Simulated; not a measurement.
# Offsets and T(E) for GeI2/MgI2, part 2 of 2

Is the second crystal in GeI2/MgI2 a barrier for electrons, for holes, or both? The lead is GeI2 1T layers and the layer set into it MgI2 1T layers, on a common net of side 4.25 Å (+0.0 % and +2.2 % against typed lattice constants near PBE's). Layer spacings come from each crystal relaxed along the normal on that net, and the joins take the mean spacing. The first steps treat the bulk crystals alone.

PBE+D3(BJ) DFT, plane waves, PAW files (the session's first sound run).

So far, slowest decay in the lead, at its filling level (Å⁻¹): step 6 (transmission through the layer, stack GeI2 12 / MgI2 3 …) 0.312.

### Step 8. Aligning the bands

This step: Band offsets by the line-up of averaged potentials, PBE DFT, plane waves, PAW files.

The middles of both crystals in the thickest stack are taken as bulk-like. The averaged potential there ties each bulk run's band edges to one scale.

align.yaml

```yaml
offset:
  left: { bulk: { run: GeI2.run }, window: [7.386, 16.473], period: 6.8011 }
  right: { bulk: { run: MgI2.run }, window: [28.907, 35.607], period: 6.6997 }
  interface: { run: b6.run, axis: 3 }
```

Started as:

```bash
$ dft align-bands align.yaml -- --threads 4 --pin off
```

Wall time 0.09 s (4 threads of Arm Neoverse V1, shared host).

This step gave:

* valence-band offset: -0.4514 eV
* conduction-band offset: 0.9161 eV
* line-up of the mean potentials: -0.09530 eV
* climb of the potential across the left window: -3.58e-7 eV
* climb of the potential across the right window: -1.75e-4 eV

The valence offset is -0.45 eV. Inside the windows the averaged potential varies by 0.0025 eV at most, within the program's limit of 0.03 eV. By hand: the valence edge lies -0.029 eV from the mean potential in the first crystal and -0.385 eV in the second, and the means differ by -0.095 eV across the join, so the offset is (-0.385) − (-0.029) + (-0.095) = -0.451 eV.

### Step 9. The alignment as a diagram

This step: Band alignment, PBE DFT, plane waves, PAW files.

No new run: the edges on one scale.

The band alignment (eV, zero at the valence edge of the left side):

```tsv
	conduction bottom	valence top
GeI2 (PBE)	1.89	0.00
MgI2 (PBE)	2.81	-0.45
```

### Step 10. Relaxing the interfaces

This step: PBE+D3(BJ) DFT, plane waves, PAW files.

The stack is relaxed at a fixed cell, since the spacings at the joins were only estimated. The total length stays as laid. The atoms in the middle of the lead are held.

input.yaml

```yaml
crystal:
  lattice:
    - [4.25, 0.0, 0.0]
    - [-2.125, 3.6806079661, 0.0]
    - [0.0, 0.0, 40.6039740234]
  atoms:
    - { symbol: I, position: [0.3333333333, 0.6666666667, 0.0] }
    - { symbol: Ge, position: [0.0, 0.0, 0.0428163881] }
    - { symbol: I, position: [0.6666666667, 0.3333333333, 0.0856327762] }
    - { symbol: I, position: [0.3333333333, 0.6666666667, 0.1674988922] }
    - { symbol: Ge, position: [0.0, 0.0, 0.2103152803] }
    - { symbol: I, position: [0.6666666667, 0.3333333333, 0.2531316684] }
    - { symbol: I, position: [0.3333333333, 0.6666666667, 0.3349977844] }
    - { symbol: Ge, position: [0.0, 0.0, 0.3778141725] }
    - { symbol: I, position: [0.6666666667, 0.3333333333, 0.4206305606] }
    - { symbol: I, position: [0.3333333333, 0.6666666667, 0.5024966766] }
    - { symbol: Ge, position: [0.0, 0.0, 0.5453130647] }
    - { symbol: I, position: [0.6666666667, 0.3333333333, 0.5881294528] }
    - { symbol: I, position: [0.3333333333, 0.6666666667, 0.671358759] }
    - { symbol: Mg, position: [0.0, 0.0, 0.7115636186] }
    - { symbol: I, position: [0.6666666667, 0.3333333333, 0.7517684782] }
    - { symbol: I, position: [0.3333333333, 0.6666666667, 0.8363609746] }
    - { symbol: Mg, position: [0.0, 0.0, 0.8765658342] }
    - { symbol: I, position: [0.6666666667, 0.3333333333, 0.9167706938] }
kpoints:
  mp_grid: { grid: [8, 8, 1] }
scf:
  occupations: { method: fixed }
  max_iter: 120
hamiltonian:
  xc: pbe
  dispersion: d3bj
relax:
  f_tol: 0.03
  max_steps: 40
  constraints: [{ sites: [3, 4, 5, 6, 7, 8] }]
output:
  forces: true
```

Started as:

```bash
$ dft run input.yaml --threads 4 --pin off --max-ram 10240MiB --backend cpu --events-out ev --progress --plain --runs-dir out
```

Elapsed: 29 s, on 4 threads; peak memory 2.5 GiB; 1.9 min of CPU time.

No atom moved by 0.005 Å in the relaxation.

Numbers from this step:

- free energy: -111198.1649 eV

The largest force component on a free atom ends at 0.0096 eV/Å.

### Step 11. T(E) with relaxed joins, stack GeI2 12 / MgI2 6, barrier thickness 13.34 Å

This step: PBE DFT, plane waves, PAW files; ballistic transmission by layer matching, the first crystal as both leads.

T(E) again on the relaxed positions.

input.yaml: that of step 10 with these lines changed.

```diff
@@ -31,8 +31,16 @@
   xc: pbe
-  dispersion: d3bj
-relax:
-  f_tol: 0.03
-  max_steps: 40
-  constraints: [{ sites: [3, 4, 5, 6, 7, 8] }]
 output:
-  forces: true
+  eigenvalues: true
+  dos: null
+  transmission:
+    leads: [[4, 7]]
+    kpoints: [[0.0, 0.0], [0.0, 0.1693]]
+    e_range: [-1.5, 3.9]
+    de: 0.07
+  write_potential: true
+  write_density: true
+  volumetric_format: npy
+checkpoint:
+  write: relaxed.run
+  compress: false
+  write_wavefunctions: false
```

Elapsed: 39 s, on 4 threads; peak memory 2.4 GiB; 2.5 min of CPU time.

This step gave:

```
free energy : -111192.7366 eV
```

One spin. The transmission, mean over the listed wavevectors by energy, zero at the highest filled level on the SCF mesh:

```tsv
energy (eV)	transmission, mean over the listed wavevectors
-1.50	0.710
-1.36	0.924
-1.29	0.893
-1.15	0.431
-0.94	1.09
-0.87	1.31
-0.73	0.489
-0.59	0.480
-0.38	0.261
-0.17	0.0677
-0.03	0.0100
0.18	0
0.39	0
0.53	0
0.74	0
0.95	0
1.09	0
1.30	0
1.44	0
1.65	0
1.86	0
2.00	0.00874
2.21	0
2.42	2.9e-4
2.56	2.4e-4
2.77	0
2.98	9.4e-9
3.12	2.4e-4
3.33	3.0e-4
3.54	0
3.68	0
3.89	0
```

At the listed wavevectors the lead's channels close after -0.03 eV and open again at +1.93 eV (grid energies). At +2.13 eV, 0.2 eV over the upper of these grid energies, the mean transmission is 0.0041, and at -0.23 eV it is 0.11. In the worse lead the potential repeats within 9.3 meV, which the program lets pass.

### Step 12. Band offsets on the relaxed joins

This step: Band offsets by the line-up of averaged potentials, PBE DFT, plane waves, PAW files.

The spacings at the joins set the interface dipole, so the alignment is repeated on the relaxed stack.

align.yaml

```yaml
offset:
  left: { bulk: { run: GeI2.run }, window: [7.386, 16.473], period: 6.8011 }
  right: { bulk: { run: MgI2.run }, window: [28.907, 35.607], period: 6.6997 }
  interface: { run: relaxed.run, axis: 3 }
```

Started as:

```bash
$ dft align-bands align.yaml -- --threads 4 --pin off
```

Run time: 0.08 s. Hardware: 4 threads.

The valence offset is -0.45 eV. Inside the windows the averaged potential varies by 0.0025 eV at most, within the program's limit of 0.03 eV. By hand: the valence edge lies -0.029 eV from the mean potential in the first crystal and -0.385 eV in the second, and the means differ by -0.095 eV across the join, so the offset is (-0.385) − (-0.029) + (-0.095) = -0.451 eV.

### Step 13. A repeat with changed settings

This step: PBE DFT, plane waves, PAW files; ballistic transmission by layer matching, the first crystal as both leads; changed: kpoints.mp_grid.grid = [10, 10, 1], kpoints.mp_grid.shift = [0.5, 0.5, 0.0].

System of this step: GeI2 (12) / MgI2 (3). The cell holds 15 atoms: 10 I, 4 Ge and 1 Mg. Its edges and angles: a = 4.250 Å, b = 4.250 Å, c = 33.904 Å, α = 90.0°, β = 90.0°, γ = 120.0°. Regions: 0: GeI2, 12 atoms (8 I and 4 Ge); 1: MgI2, 3 atoms (2 I and 1 Mg). The structure's axis is c.

This run repeats an earlier one, its twin (the barrier run, GeI2 12 / MgI2 3), with two settings changed (kpoints.mp_grid.grid, kpoints.mp_grid.shift; files written aside). It is meant to test whether the SCF mesh is converged. Where the input is shown as a difference, that is against the step before, not the twin.

input.yaml

```yaml
crystal:
  lattice:
    - [4.25, 0.0, 0.0]
    - [-2.125, 3.6806079661, 0.0]
    - [0.0, 0.0, 33.9042283477]
  atoms:
    - { symbol: I, position: [0.3333333333, 0.6666666667, 0.0] }
    - { symbol: Ge, position: [0.0, 0.0, 0.0512772475] }
    - { symbol: I, position: [0.6666666667, 0.3333333333, 0.1025544951] }
    - { symbol: I, position: [0.3333333333, 0.6666666667, 0.200598008] }
    - { symbol: Ge, position: [0.0, 0.0, 0.2518752555] }
    - { symbol: I, position: [0.6666666667, 0.3333333333, 0.303152503] }
    - { symbol: I, position: [0.3333333333, 0.6666666667, 0.4011960159] }
    - { symbol: Ge, position: [0.0, 0.0, 0.4524732635] }
    - { symbol: I, position: [0.6666666667, 0.3333333333, 0.503750511] }
    - { symbol: I, position: [0.3333333333, 0.6666666667, 0.6017940239] }
    - { symbol: Ge, position: [0.0, 0.0, 0.6530712714] }
    - { symbol: I, position: [0.6666666667, 0.3333333333, 0.704348519] }
    - { symbol: I, position: [0.3333333333, 0.6666666667, 0.8040245993] }
    - { symbol: Mg, position: [0.0, 0.0, 0.8521742595] }
    - { symbol: I, position: [0.6666666667, 0.3333333333, 0.9003239197] }
kpoints:
  mp_grid: { grid: [10, 10, 1], shift: [0.5, 0.5, 0.0] }
scf:
  occupations: { method: fixed }
  max_iter: 120
hamiltonian:
  xc: pbe
output:
  eigenvalues: true
  transmission:
    leads: [[4, 7]]
    kpoints: [[0.0, 0.0], [0.0, 0.1693]]
    e_range: [-1.5, 3.9]
    de: 0.07
  write_potential: true
  write_density: true
  volumetric_format: npy
```

Started as:

```bash
$ dft run input.yaml --threads 4 --pin off --max-ram 10240MiB --backend cpu --events-out ev --progress --plain --runs-dir out
```

Wall time 60 s (4 threads); peak memory 2.7 GiB.

This step gave:

| Quantity | Value |
| --- | --- |
| free energy | -94239.9639 eV |
| Fermi energy | 5.658 eV |
| gap on the k-mesh | 2.054 eV |

One spin. Table of transmission, mean over the listed wavevectors by energy, zero at the highest filled level on the SCF mesh:

energy (eV), transmission, mean over the listed wavevectors and a bar:
```
  -1.5000       0.87 ###################
  -1.2200       1.05 #######################
  -1.0100       1.39 ##############################
  -0.7300       0.49 ###########
  -0.5200       0.47 ##########
  -0.2400       0.32 #######
  -0.0300       0.08 ##
   0.2500       0.00 
   0.5300       0.00 
   0.7400       0.00 
   1.0200       0.00 
   1.2300       0.00 
   1.5100       0.00 
   1.7200       0.00 
   2.0000       0.12 ###
   2.2800       0.00 
   2.4900       0.04 #
   2.7700       0.00 
   2.9800       0.00 
   3.2600       0.02 
   3.4700       0.00 
   3.7500       0.00
```

The mean transmission between -1.50 and +3.89 eV is 0.186 against 0.187 in the twin: no change within 1 %, at 2.1 times the CPU time.

### Step 14. Summary of results

| Quantity | Value |
| --- | --- |
| valence-band offset (barrier less lead) | -0.451 eV |
| conduction-band offset (barrier less lead) | 0.916 eV |
| valence-band offset, relaxed joins | -0.451 eV |
| conduction-band offset, relaxed joins | 0.916 eV |

**Reading.** On joins as laid the valence offset is -0.45 eV and the conduction offset +0.92 eV. The second crystal's gap straddles the lead's (type I), so it is a barrier for electrons and for holes. Relaxing the joins leaves the cell's gap unchanged within 5 meV. The offsets join the lowest edges, whatever their valley, so carriers of one wavevector can meet a higher barrier. On relaxed joins the offsets are -0.45 and +0.92 eV, of the same type. A semilocal functional narrows gaps, and that error enters the offsets. The transmission is the mean over the listed wavevectors alone, without spin-orbit coupling.

[Logs are printed without paths, hosts, clocks, repeated set-up lines and the standing remarks that a program may print on its own settings, such as how far it seeks lower states.]

[Hosts, paths, dates, database ids (printed as entryN), source tags and the programs' standing remarks are cut or masked in the printed files.]
